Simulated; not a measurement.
**CH2 on Nb(110), hollow start, 2x2 cell: photoemission fingerprints**

What would XPS and UPS show for CH2 on Nb(110), hollow start, 2x2 cell?

Main program and level: unnamed code; DFT, PBE, plane-wave PAW, default files, scalar-relativistic.

## (1) Starting point

The cell holds 4 atoms: 4 Nb. Cell: a = 3.310 Å, b = 2.867 Å, c = 22.022 Å, α = 90.0°, β = 90.0°, γ = 54.7°. It derives from Nb. Vacuum lies along c.

Structure file:

```cif
data_structure
_symmetry_space_group_name_H-M 'P 1'
_symmetry_Int_Tables_number 1
_cell_length_a 3.3100
_cell_length_b 2.8665
_cell_length_c 22.0216
_cell_angle_alpha 90.000
_cell_angle_beta 90.000
_cell_angle_gamma 54.736
_cell_volume 170.60
loop_
_atom_site_label
_atom_site_type_symbol
_atom_site_fract_x
_atom_site_fract_y
_atom_site_fract_z
_atom_site_occupancy
Nb1 Nb 0.00000 0.00000 0.65942 1
Nb2 Nb 0.50000 0.00000 0.55314 1
Nb3 Nb 0.00000 0.00000 0.44686 1
Nb4 Nb 0.50000 0.00000 0.34058 1
```

## (2) The clean face

The clean face is the reference for what the added atoms change.

Contents of input.yaml:

```yaml
crystal:
  lattice:
    - [3.31, 0.0, 0.0]
    - [1.655, 2.3405234457, 0.0]
    - [0.0, 0.0, 22.0215703372]
  atoms:
    - { symbol: Nb, position: [0.0, 0.0, 0.659424833] }
    - { symbol: Nb, position: [0.5, 0.0, 0.553141611] }
    - { symbol: Nb, position: [0.0, 0.0, 0.446858389] }
    - { symbol: Nb, position: [0.5, 0.0, 0.340575167] }
kpoints:
  mp_grid: { grid: [16, 16, 1] }
scf:
  occupations: { method: fermi_dirac, width: 0.05 }
  n_extra_bands: 12
hamiltonian:
  xc: pbe
  pseudopotentials: { kind: paw }
output:
  forces: true
  write_potential: true
  volumetric_format: []
  dos:
    projected: true
    de: 0.05
    e_range: [-30, 12]
    method: { smearing: { sigma: 0.1, scheme: gaussian } }
efield:
  axis: 3
  dipole_correction: true
relax:
  f_tol: 0.03
  max_steps: 50
  constraints: [{ sites: [2, 3] }]
```

The run is started by

```
> dft run input.yaml --threads 8 --pin off --max-ram 20480MiB --backend cpu --events-out ev --progress --plain --runs-dir out
```

Numbers of over 12 decimals in the logs are rounded to 6 here.

Log:

```text
scf.n_extra_bands = 12 over 26 filled bands (N_el = 52.0): the run solves 38 bands
Engine: dft, aarch64-unknown-linux-gnu
Pseudopotentials: kind: paw
Pseudopotential: Nb, paw, valence charge 13, recommended cutoff 420 eV (normal), Nb.paw
Functional definition: PBE
  parameter kappa = 0.804
  parameter beta = 0.066725
  exchange = pbe_x(kappa = kappa, mu = beta*pi^2/3)
  correlation = pbe_c(beta = beta)
Crystal: 4 atoms, lattice volume = 170.604 Å³
Basis set: ecut = 420 eV, 3347 PW (Γ), exchange–correlation on 48×40×300 points (8 copies of the dense FFT grid, shifted against one another)
Bands: 38, of which v1, the nominal top of the filled ones, is band 26 counted from 1 (25 counted from 0)
Symmetry: 4 space group operations
k-points: 73 of 256
Non-local potential: Nb, projectors of the file, l = 0: 3, l = 1: 2, l = 2: 2, l = 3: 1
PAW form: soft (Blöchl's): semilocal exchange-correlation on the pseudo side does not see the compensation charge
PAW one-centre angular grid: Nb, 590 points (default); XC on 64 Gauss nodes
Initial density: superposition of atomic densities (neutral atoms: chi_scale 0, normalization atom), corrected by the library's trained network
Initial wavefunctions: pseudopotential atomic-orbital guess
Functional: x = pbe(κ = 0.804, μ = 0.219515), c = pbe(β = 0.066725)
SCF iter   1: F=—  HF=-18207.215434 eV  |F-HF|=—  |Δ(HF+E_count)|=         —  Δρ=1.05e-2  dr2=3.48e0  ethr=1.77e-3  p=0.000 e·Å  D=1.42e-13 V/Å  ΔV_dip=-0.00 eV  dr2_dipole=2.90e-6  V_vac-E_F(+/−)=4.88/4.88 eV  ⟨swp⟩=7.4  Hψ=11995  notcnv=0  defer=36
efield: sawtooth ramp at fractional position 0.9500 (placed from the atoms, in the widest stretch of the axis that holds none; the zero of the levels goes with the place), width 0.1000; the density the first Hamiltonian is built on has a dipole p = 0.000 e·Å; the dipole correction subtracts the counter field D = 1.42e-13 V/Å, which shifts the + side's vacuum level by -0.00 eV against the − side's; the planar-averaged density in the ramp window peaks in size at 2.9e-5 e/Å³
preconditioner: auto → LDOS  [metal: Δε(μ)=0.003 eV  Ē_g=4.469 eV  σ=0.050 eV  W_gap=0.01  n_scr=14 (ndim 8)  ℏωp=12.7 eV  f_vac=0.492  D(μ)=4.91/eV (n_scr^D=16)  β→1.0]
SCF iter   2: F=—  HF=-18207.107962 eV  |F-HF|=—  |Δ(HF+E_count)|=   1.07e-1  Δρ=3.13e-3  dr2=1.68e-1  ethr=1.77e-3  p=-0.000 e·Å  D=-4.60e-7 V/Å  ΔV_dip=0.00 eV  dr2_dipole=1.10e-6  V_vac-E_F(+/−)=4.48/4.48 eV  ⟨swp⟩=1.9  Hψ=3644  notcnv=0  defer=169
SCF iter   3: F=—  HF=-18207.104222 eV  |F-HF|=—  |Δ(HF+E_count)|=   3.74e-3  Δρ=7.89e-4  dr2=1.03e-2  ethr=3.22e-4  p=-0.000 e·Å  D=-2.35e-6 V/Å  ΔV_dip=0.00 eV  dr2_dipole=1.99e-7  V_vac-E_F(+/−)=4.55/4.55 eV  ⟨swp⟩=2.0  Hψ=3087  notcnv=0  defer=239
SCF iter   4: F=—  HF=-18207.103559 eV  |F-HF|=—  |Δ(HF+E_count)|=   6.63e-4  Δρ=1.85e-4  dr2=1.20e-4  ethr=1.97e-5  p=0.000 e·Å  D=6.91e-7 V/Å  ΔV_dip=-0.00 eV  dr2_dipole=2.98e-9  V_vac-E_F(+/−)=4.53/4.53 eV  ⟨swp⟩=2.0  Hψ=3257  notcnv=0  defer=240
iter 5 did not close the SCF: its close was put off for the readings that it lacked (scf_convergence_deferred on its scf_iter line)
SCF iter   5: F=-18207.103558 eV  HF=-18207.103557 eV  |F-HF|=1.06e-6  |Δ(HF+E_count)|=   2.18e-6  Δρ=3.83e-5  dr2=4.32e-6  ethr=2.30e-7  p=0.000 e·Å  D=3.86e-7 V/Å  ΔV_dip=-0.00 eV  dr2_dipole=1.71e-10  V_vac-E_F(+/−)=4.53/4.53 eV  ⟨swp⟩=2.0  Hψ=3462  notcnv=0  defer=238
SCF iter   6: F=-18207.103560 eV  HF=-18207.103561 eV  |F-HF|=5.83e-7  |Δ(HF+E_count)|=   3.66e-6  Δρ=1.23e-5  dr2=1.02e-6  ethr=8.30e-9  p=0.000 e·Å  D=3.00e-7 V/Å  ΔV_dip=-0.00 eV  dr2_dipole=1.96e-12  V_vac-E_F(+/−)=4.53/4.53 eV  ⟨swp⟩=13.8  Hψ=23630  notcnv=0
SCF 1 converged in 6 iterations: F = -18207.103560 eV  dr2 = 1.02e-6
  greatest PAW one-centre occupation: 0.998 electrons in one spin orbital (limit 2), on the Nb atom at site 1 (counted from 0), in its partial waves of l = 0
relax step   1: F+E_penalty+E_count = -18207.10356019 eV  Δ(F+E_penalty+E_count) = +0.000e0 eV  max|allowed force component| = 4.081e-1 eV/Å  Δτ_max = 0.0000 Å  (6 SCF iters, dr2 threshold 2.25e-5 eV, accepted)
Initial density: handed on by an earlier stage of this run
Initial wavefunctions: those handed on with the density
iter 1 solved again at ethr=1.91e-3 eV; its pass at ethr=3.10e-3 eV (dr2=9.96e-1 eV) is discarded
SCF iter   1: F=—  HF=-18207.172202 eV  |F-HF|=—  |Δ(HF+E_count)|=         —  Δρ=1.13e-2  dr2=9.46e-1  ethr=1.91e-3  p=0.000 e·Å  D=2.69e-7 V/Å  ΔV_dip=-0.00 eV  dr2_dipole=9.20e-3  V_vac-E_F(+/−)=4.57/4.57 eV  ⟨swp⟩=1.0  Hψ=10262  notcnv=0  defer=191
efield: sawtooth ramp at fractional position 0.9500 (handed on by an earlier solve), width 0.1000; the density the first Hamiltonian is built on has a dipole p = 0.000 e·Å; the dipole correction subtracts the counter field D = 2.69e-7 V/Å, which shifts the + side's vacuum level by -0.00 eV against the − side's; the planar-averaged density in the ramp window peaks in size at 8.9e-6 e/Å³
preconditioner: auto → LDOS  [metal: Δε(μ)=0.016 eV  Ē_g=4.562 eV  σ=0.050 eV  W_gap=0.08  n_scr=14 (ndim 8)  ℏωp=12.7 eV  f_vac=0.498  D(μ)=4.79/eV (n_scr^D=14)  β→1.0]
SCF iter   2: F=—  HF=-18207.121773 eV  |F-HF|=—  |Δ(HF+E_count)|=   5.04e-2  Δρ=5.05e-3  dr2=1.87e-1  ethr=1.82e-3  p=0.012 e·Å  D=1.24e-2 V/Å  ΔV_dip=-0.27 eV  dr2_dipole=1.62e-3  V_vac-E_F(+/−)=4.26/4.53 eV  ⟨swp⟩=2.2  Hψ=3834  notcnv=0  defer=194
SCF iter   3: F=—  HF=-18207.107788 eV  |F-HF|=—  |Δ(HF+E_count)|=   1.40e-2  Δρ=1.83e-3  dr2=2.53e-2  ethr=3.59e-4  p=0.005 e·Å  D=4.81e-3 V/Å  ΔV_dip=-0.11 eV  dr2_dipole=1.66e-3  V_vac-E_F(+/−)=4.44/4.55 eV  ⟨swp⟩=2.8  Hψ=4238  notcnv=0  defer=235
SCF iter   4: F=—  HF=-18207.104446 eV  |F-HF|=—  |Δ(HF+E_count)|=   3.34e-3  Δρ=3.85e-4  dr2=5.27e-4  ethr=4.86e-5  p=0.005 e·Å  D=5.75e-3 V/Å  ΔV_dip=-0.13 eV  dr2_dipole=1.27e-5  V_vac-E_F(+/−)=4.42/4.54 eV  ⟨swp⟩=2.4  Hψ=4315  notcnv=0  defer=248
SCF iter   5: F=—  HF=-18207.104356 eV  |F-HF|=—  |Δ(HF+E_count)|=   8.96e-5  Δρ=1.10e-4  dr2=3.97e-5  ethr=1.01e-6  p=0.005 e·Å  D=5.71e-3 V/Å  ΔV_dip=-0.13 eV  dr2_dipole=2.86e-6  V_vac-E_F(+/−)=4.42/4.54 eV  ⟨swp⟩=2.5  Hψ=3863  notcnv=0  defer=249
SCF iter   6: F=-18207.104366 eV  HF=-18207.104372 eV  |F-HF|=5.31e-6  |Δ(HF+E_count)|=   1.54e-5  Δρ=3.19e-5  dr2=6.20e-6  ethr=2.00e-8  p=0.005 e·Å  D=5.53e-3 V/Å  ΔV_dip=-0.12 eV  dr2_dipole=2.10e-6  V_vac-E_F(+/−)=4.42/4.54 eV  ⟨swp⟩=17.6  Hψ=24575  notcnv=0
SCF 2 converged in 6 iterations: F = -18207.104366 eV  dr2 = 6.20e-6
  Residual-converged pass: ⟨swp⟩=1.0  Hψ=3066  notcnv=0  max |occ|·‖R‖ = 7.0e-9 eV (tolerance 1.0e-8 eV)  dr2=6.20e-6  dr2_onsite=3.36e-8  max |Δocc| = 4.2e-10
relax step   2: F+E_penalty+E_count = -18207.10436626 eV  Δ(F+E_penalty+E_count) = -8.061e-4 eV  max|allowed force component| = 5.159e-1 eV/Å  Δτ_max = 0.1926 Å  (6 SCF iters, dr2 threshold 1.04e-5 eV, accepted)
iter 1 solved again at ethr=4.84e-4 eV; its pass at ethr=3.10e-3 eV (dr2=2.52e-1 eV) is discarded
SCF iter   1: F=—  HF=-18207.143812 eV  |F-HF|=—  |Δ(HF+E_count)|=         —  Δρ=5.45e-3  dr2=2.55e-1  ethr=4.84e-4  p=0.005 e·Å  D=5.53e-3 V/Å  ΔV_dip=-0.12 eV  dr2_dipole=3.56e-3  V_vac-E_F(+/−)=4.40/4.52 eV  ⟨swp⟩=1.5  Hψ=9172  notcnv=0  defer=232
efield: sawtooth ramp at fractional position 0.9500 (handed on by an earlier solve), width 0.1000; the density the first Hamiltonian is built on has a dipole p = 0.005 e·Å; the dipole correction subtracts the counter field D = 5.53e-3 V/Å, which shifts the + side's vacuum level by -0.12 eV against the − side's; the planar-averaged density in the ramp window peaks in size at 6.3e-6 e/Å³
preconditioner: auto → LDOS  [metal: Δε(μ)=0.012 eV  Ē_g=4.486 eV  σ=0.050 eV  W_gap=0.06  n_scr=14 (ndim 8)  ℏωp=12.7 eV  f_vac=0.494  D(μ)=5.45/eV (n_scr^D=36)  β→1.0]
SCF iter   2: F=—  HF=-18207.130360 eV  |F-HF|=—  |Δ(HF+E_count)|=   1.35e-2  Δρ=1.94e-3  dr2=1.78e-2  ethr=4.84e-4  p=-0.000 e·Å  D=-1.48e-4 V/Å  ΔV_dip=0.00 eV  dr2_dipole=6.94e-6  V_vac-E_F(+/−)=4.55/4.55 eV  ⟨swp⟩=2.2  Hψ=3440  notcnv=0  defer=232
SCF iter   3: F=—  HF=-18207.129131 eV  |F-HF|=—  |Δ(HF+E_count)|=   1.23e-3  Δρ=9.44e-4  dr2=7.11e-3  ethr=3.42e-5  p=0.003 e·Å  D=3.26e-3 V/Å  ΔV_dip=-0.07 eV  dr2_dipole=8.46e-4  V_vac-E_F(+/−)=4.46/4.54 eV  ⟨swp⟩=3.3  Hψ=5442  notcnv=0  defer=234
SCF iter   4: F=—  HF=-18207.128123 eV  |F-HF|=—  |Δ(HF+E_count)|=   1.01e-3  Δρ=2.94e-4  dr2=6.74e-4  ethr=1.37e-5  p=0.003 e·Å  D=2.72e-3 V/Å  ΔV_dip=-0.06 eV  dr2_dipole=9.12e-5  V_vac-E_F(+/−)=4.48/4.54 eV  ⟨swp⟩=1.9  Hψ=3340  notcnv=0  defer=235
SCF iter   5: F=—  HF=-18207.128085 eV  |F-HF|=—  |Δ(HF+E_count)|=   3.77e-5  Δρ=5.31e-5  dr2=2.83e-5  ethr=1.30e-6  p=0.002 e·Å  D=2.55e-3 V/Å  ΔV_dip=-0.06 eV  dr2_dipole=5.80e-6  V_vac-E_F(+/−)=4.48/4.54 eV  ⟨swp⟩=2.1  Hψ=3300  notcnv=0  defer=235
SCF iter   6: F=-18207.128085 eV  HF=-18207.128086 eV  |F-HF|=8.02e-7  |Δ(HF+E_count)|=   5.49e-7  Δρ=1.38e-5  dr2=1.02e-6  ethr=3.20e-8  p=0.002 e·Å  D=2.60e-3 V/Å  ΔV_dip=-0.06 eV  dr2_dipole=3.11e-7  V_vac-E_F(+/−)=4.48/4.54 eV  ⟨swp⟩=16.8  Hψ=23309  notcnv=0
SCF 3 converged in 6 iterations: F = -18207.128085 eV  dr2 = 1.02e-6
relax step   3: F+E_penalty+E_count = -18207.12808502 eV  Δ(F+E_penalty+E_count) = -2.372e-2 eV  max|allowed force component| = 1.889e-2 eV/Å  Δτ_max = 0.0912 Å  (6 SCF iters, dr2 threshold 1.66e-5 eV, accepted)
iter 1 solved again at ethr=1.95e-9 eV; its pass at ethr=3.10e-3 eV (dr2=1.01e-6 eV) is discarded
SCF iter   1: F=—  HF=-18207.128060 eV  |F-HF|=—  |Δ(HF+E_count)|=         —  Δρ=1.38e-5  dr2=1.01e-6  ethr=1.95e-9  p=0.002 e·Å  D=2.60e-3 V/Å  ΔV_dip=-0.06 eV  dr2_dipole=3.09e-7  V_vac-E_F(+/−)=4.48/4.54 eV  ⟨swp⟩=1.0  Hψ=7300  notcnv=0
efield: sawtooth ramp at fractional position 0.9500 (handed on by an earlier solve), width 0.1000; the density the first Hamiltonian is built on has a dipole p = 0.002 e·Å; the dipole correction subtracts the counter field D = 2.60e-3 V/Å, which shifts the + side's vacuum level by -0.06 eV against the − side's; the planar-averaged density in the ramp window peaks in size at 6.4e-6 e/Å³
preconditioner: auto → LDOS  [metal: Δε(μ)=0.029 eV  Ē_g=4.486 eV  σ=0.050 eV  W_gap=0.14  n_scr=14 (ndim 8)  ℏωp=12.7 eV  f_vac=0.494  D(μ)=5.21/eV (n_scr^D=28)  β→1.0]
SCF iter   2: F=—  HF=-18207.128086 eV  |F-HF|=—  |Δ(HF+E_count)|=   2.62e-5  Δρ=9.91e-6  dr2=6.47e-7  ethr=1.95e-9  p=0.002 e·Å  D=2.60e-3 V/Å  ΔV_dip=-0.06 eV  dr2_dipole=8.67e-8  V_vac-E_F(+/−)=4.48/4.54 eV  ⟨swp⟩=2.3  Hψ=4093  notcnv=0
SCF iter   3: F=-18207.128086 eV  HF=-18207.128086 eV  |F-HF|=5.06e-8  |Δ(HF+E_count)|=   3.89e-8  Δρ=2.74e-6  dr2=5.70e-8  ethr=1.92e-10  p=0.002 e·Å  D=2.62e-3 V/Å  ΔV_dip=-0.06 eV  dr2_dipole=2.22e-8  V_vac-E_F(+/−)=4.48/4.54 eV  ⟨swp⟩=9.8  Hψ=19825  notcnv=0
SCF 4 converged in 3 iterations: F = -18207.128086 eV  dr2 = 5.70e-8
relax step   4: F+E_penalty+E_count = -18207.12808600 eV  Δ(F+E_penalty+E_count) = -9.780e-7 eV  max|allowed force component| = 1.875e-2 eV/Å  Δτ_max = 0.0000 Å  (3 SCF iters, accepted)
NSCF: frozen V_eff on 73 k-points
the band table was solved once a step of the walk had ended and its energy, with any forces and stress, was formed, with the checks that follow a solve (14236 applications of the Hamiltonian). They found nothing against the state; the energy, forces and stress were not computed again (output.eigenvalues in the input reference)
WARN: The output density's exchange-correlation potential varies sharply where the density is thin. Do not read a vacuum level from v_tot or v_xc, or from such a field of the output density. On a cell that repeats whose density bears no net charge and no dipole along the vacuum's axis use v_es (v_loc + v_h of the components); under efield.dipole_correction with no amplitude use v_es + v_field, which holds any externa [...]
SCF converged after 3 iterations
Free energy (F): -18207.128086 eV
Harris-Foulkes:  -18207.128086 eV  (|F-HF|=5.06e-8)
Internal energy: -18207.084410 eV  (E = F + TS)
E sigma→0 (E₀):  -18207.106248 eV
Entropy (-TS):   -0.043676 eV (-10.919 meV/atom)
Fermi energy:    5.103069 eV
Dipole field:    D = 0.002407 V/Å  (p = 0.002270 e·Å, saw-weighted, corrected)
Work function:   Φ+ = 4.4815 eV   Φ− = 4.5345 eV
Levels:          The Fermi level and band energies are counted from a zero that moves with the ramp; work functions are not
--- Per-component energies (eV) ---
  E_band       = -934.143981
  E_kinetic    = 1574.491829
  E_local      = -42885.475267  (includes V_loc(G=0)·N_el)
  E_nonlocal   = 481.648018
  E_hartree    = 20586.978599
  E_xc         = -699.150896
  E_vxc        = -847.723706  (∫ρ·V_xc dr)
  E_paw        = -12293.976255  (= ΣΔE_a)
  E_vpaw       = -431.038016  (= ΣTr[D̂ρ^β])
  E_aug_tail   = 0.000026  (compensation charges beyond the density's cutoff)
  E_efield     = 0.000003  (sawtooth field / dipole correction)
  E_vefield    = 0.002798  (∫n·V_field dr)
  E_ewald      = 15028.399534
  E_smearing   = -0.043676  (= −TS)
  E_closure    = -0.000000  (closes the sum)
  Σ components = -18207.128086   (vs F -18207.128086, Δ=0.00e0)
--- Forces (eV/Å), atoms counted from 1 ---
  atom   1  Nb     0.00000000     0.00000000     0.01341334
  atom   2  Nb     0.00000000    -0.00000000    -0.01874594
  atom   3  Nb     0.00000000    -0.00000000    -0.44294181
  atom   4  Nb     0.00000000     0.00000000     0.44835749
  max |Σ_I F_I| component: 8.31e-5 eV/Å
--- Band table (eV; the first three rows and the last of 73) ---
  k-point 0: bands = [... 22 lower, 4.5642, 4.6255, 4.7963, 5.1996, 5.3026, 5.6885, 5.7676, 6.8096, ... 8 higher]
  k-point 1: bands = [... 22 lower, 4.6241, 4.7066, 4.8528, 5.2880, 5.3458, 5.5984, 5.6077, 6.3471, ... 8 higher]
  k-point 2: bands = [... 22 lower, 4.5666, 4.9256, 5.0520, 5.1626, 5.2192, 5.4645, 5.5752, 5.7569, ... 8 higher]
  k-point 72: bands = [... 22 lower, 3.9948, 4.4507, 4.5160, 4.5972, 5.1601, 5.1754, 5.3398, 6.8803, ... 8 higher]
--- Relaxed structure (4 steps of the walk, 4 accepted, 0 SCFs on fresh bases) ---
  F+E_penalty+E_count = -18207.12808600 eV   max|allowed force component| = 1.875e-2 eV/Å
  atoms:
    - { symbol: Nb, position: [1.2027481252796598e-18, -2.4054962505593196e-18, 0.654819] }
    - { symbol: Nb, position: [0.5, 2.892983503789713e-19, 0.553696] }
    - { symbol: Nb, position: [0.0, 0.0, 0.446858389] }
    - { symbol: Nb, position: [0.5, 0.0, 0.340575167] }
```

Run time: 15 s. Hardware: 8 threads of Arm Neoverse V2, shared host; peak memory 0.86 GiB; 2 min of CPU time.

The steps of the relaxation:

```
step  energy less that of the first step (eV)  largest force component (eV/Å)
   1                                   0.0000                          0.4081
   2                                  -0.0008                          0.5159
   3                                  -0.0245                          0.0189
   4                                  -0.0245                          0.0187
```

The run keeps the 4 symmetry operations that it works with, so distortions that break them were not tested.

The atoms that moved most (Å):

```
atom     dx     dy      dz  length
 Nb1  0.000  0.000  -0.101   0.101
 Nb2  0.000  0.000   0.012   0.012
```

This step gave:

```yaml
free_energy: -18207.1281 eV
energy_at_zero_smearing: -18207.1062 eV
smearing_term_ts: 0.04368 eV
fermi_energy: 5.103 eV
symmetry_operations: 4
zero_of_energy: Fermi level
share_of_occupied_states_in_no_projected_shell: 0.0074 of the occupied states in the window
dos_at_the_fermi_level: 5.204 states/eV/cell
work_function_upper_face: 4.479 eV
work_function_lower_face: 4.537 eV
```

The DOS has structure finer than the step of the table below, so its rows give means over 1 eV, whole bins alone (the curve runs from -30.0 to 3.02 eV). Peaks (eV: height): total -2.7: 6.11, -1.5: 8.36, -0.5: 7.30, 1.7: 4.70; Nb 4d -2.4: 5.05, -1.5: 8.11, -0.5: 6.23, 1.7: 4.15; Nb 5s -3.4: 1.41, -2.7: 1.05, -0.5: 0.848, 0.1: 0.748; Nb 5p* 0.2: 0.340, 0.8: 0.302, 1.2: 0.310, 1.5: 0.378.

* holds the states left over by the projection beside any projected weight of its own. Table of DOS by E, zero at the Fermi level; means over each step; values in states/eV/cell:

```
E (eV)   total    Nb 4d   Nb 5s   Nb 5p*  Nb 4p
    -7       0        0       0        0      0
    -6  0.0131   6.6e-5  0.0129   1.7e-4      0
    -5   0.269  0.00689   0.256  0.00671      0
    -4   0.812    0.217   0.571   0.0245      0
    -3    4.56     3.47    1.00   0.0830      0
    -2    4.50     4.10   0.310   0.0877      0
    -1    6.63     6.15   0.333    0.142      0
     0    5.50     4.67   0.596    0.238      0
     1    3.29     2.71   0.322    0.258      0
     2    4.69     4.22   0.233    0.230      0
```

From the Fermi level. Planar mean, electrostatic potential against z:

```
z (Å)  planar mean, electrostatic potential (eV)
  0.0                                       4.51
  0.5                                       4.52
  1.0                                       4.53
  1.5                                       4.54
  2.0                                       4.54
  2.5                                       4.54
  3.0                                       4.54
  3.5                                       4.53
  4.0                                       4.51
  4.5                                       4.47
  5.0                                       4.31
  5.5                                       3.84
  6.0                                       2.46
  6.5                                      -1.64
  7.0                                      -13.3
  7.5                                      -21.6
  8.0                                      -12.9
  8.5                                      -1.81
  9.0                                      -4.12
  9.5                                      -17.0
 10.0                                      -20.4
 10.5                                      -8.39
 11.0                                      -1.02
 11.5                                      -7.48
 12.0                                      -19.8
 12.5                                      -17.8
 13.0                                      -5.12
 13.5                                      -3.20
 14.0                                      -15.1
 14.5                                      -21.4
 15.0                                      -11.1
 15.5                                     -0.662
 16.0                                       2.75
 16.5                                       3.90
 17.0                                       4.29
 17.5                                       4.42
 18.0                                       4.46
 18.5                                       4.47
 19.0                                       4.48
 19.5                                       4.48
 20.0                                       4.48
 20.5                                       4.48
 21.0                                       4.48
 21.5                                       4.49
```

The spectra weight each projected shell by its atomic cross section (Dirac–Hartree–Slater) and angular factor, for linear light with the analyser at 54.7° from the polarisation. Broadening, on top of any smearing of the DOS itself: a Gaussian of 0.2 eV and a Lorentzian of 0.05 eV plus 0.05 times the binding energy (full widths), Fermi edge at 77 K. Each atom is damped by exp[−depth/(λ cos θ)], θ = 30° from the normal, λ from the universal curve. Curves are cut 10 eV under the photon energy, above any shell that the free atom's threshold puts out of reach, or at the lower edge of the window: 11.2 eV at 21.2 eV, 30 eV at 150 eV, 30 eV at 1486.7 eV, 30 eV at 5414.7 eV and 30 eV at 5950 eV. Dipole terms alone, which is rough above 3 keV; no background, satellites or final-state effects.

Share of each shell in the spectrum's area (%), by photon energy:

```
shell  21.2 eV  150 eV  1486.7 eV  5414.7 eV  5950 eV
Nb 5s      0.1     2.5        3.1        9.1      9.9
Nb 4p      0.0    16.1       37.3       62.6     63.9
Nb 4d     99.9    81.3       59.4       27.9     25.9
```

The window's lower edge cuts through Nb 4p, so the shares at energies that reach it are artefacts of the cut.

At the Fermi level the DOS is 5.20 states/eV a cell, and on the broadened curves Nb 4d holds 85 % of the total there.

[end of part 1 of 4]

[Logs are printed without paths, hosts, clocks, repeated set-up lines and the standing remarks that a program may print on its own settings, such as how far it seeks lower states.]

[Hosts, paths, dates, database ids (printed as entryN), source tags and the programs' standing remarks are cut or masked in the printed files.]

[Maps of the electrostatic potential energy from the program leave out the sawtooth potential of an applied field or a dipole correction, so their vacuum need not be flat; work functions include it.]
